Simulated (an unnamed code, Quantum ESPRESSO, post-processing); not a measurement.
Computed results, one entry a study.

```
! title: Ballistic transmission: C2 chain between two Ti chains
! method: plane-wave DFT, PBEsol, GBRV ultrasoft pseudopotentials (and 3 further levels or steps)
! program: Quantum ESPRESSO 7.5, the unnamed code and post-processing
! settings of one run: cutoff 34 Ry, smearing, Marzari-Vanderbilt smearing, smearing width 0.01 Ry, SCF threshold 1.00e-7 Ry, gbrv-pbesol-1.5 potentials, 1×1×3 k-mesh, mpi ranks 4, pools 1, omp threads 1
! notes: pwcond’s lead, cut out of the junction cell, has fewer channels than the unnamed code’s near 0.7 and 1.4 eV, so its T is in doubt there. The geometry is as built, not relaxed, and the leads are short. The chain ran without spin polarisation; chains of d metals can be magnetic.
! conductance from T at the Fermi level, a cell (G₀ = 2e²/h): 2.02 G₀
! lead channels per spin: 6.00
! the same conductance by the unnamed code: 2.05 G₀
CELL_PARAMETERS angstrom
7.50000 0.00000 0.00000
0.00000 7.50000 0.00000
0.00000 0.00000 34.52820
ATOMIC_POSITIONS crystal
Ti 0.50000 0.50000 0.00000
Ti 0.50000 0.50000 0.06661
Ti 0.50000 0.50000 0.13322
Ti 0.50000 0.50000 0.19984
Ti 0.50000 0.50000 0.26645
Ti 0.50000 0.50000 0.33306
Ti 0.50000 0.50000 0.39967
C 0.50000 0.50000 0.44888
C 0.50000 0.50000 0.48451
Ti 0.50000 0.50000 0.53371
Ti 0.50000 0.50000 0.60033
Ti 0.50000 0.50000 0.66694
Ti 0.50000 0.50000 0.73355
Ti 0.50000 0.50000 0.80016
Ti 0.50000 0.50000 0.86678
Ti 0.50000 0.50000 0.93339
```

Measured cost of this study's runs, whether or not they are used above (PBEsol, Ti7C, 16 atoms), on shared hosts:

| program | run | k-mesh | cutoff | hardware | wall time |
| --- | --- | --- | --- | --- | --- |
| unnamed code | SCF and transmission | 1×1×4 | 420 eV | 4 threads of Arm Neoverse V2 | 66 s |

Each time is that of one step. Some steps read the files of earlier runs, which need not all be listed here.

[Logs are printed without paths, hosts, clocks, repeated set-up lines and the standing remarks that a program may print on its own settings, such as how far it seeks lower states.]

[Hosts, paths, dates, database ids (printed as entryN), source tags and the programs' standing remarks are cut or masked in the printed files.]

[Maps of the electrostatic potential energy from the unnamed code leave out the sawtooth potential of an applied field or a dipole correction, so their vacuum need not be flat; planar profiles and work functions include it.]
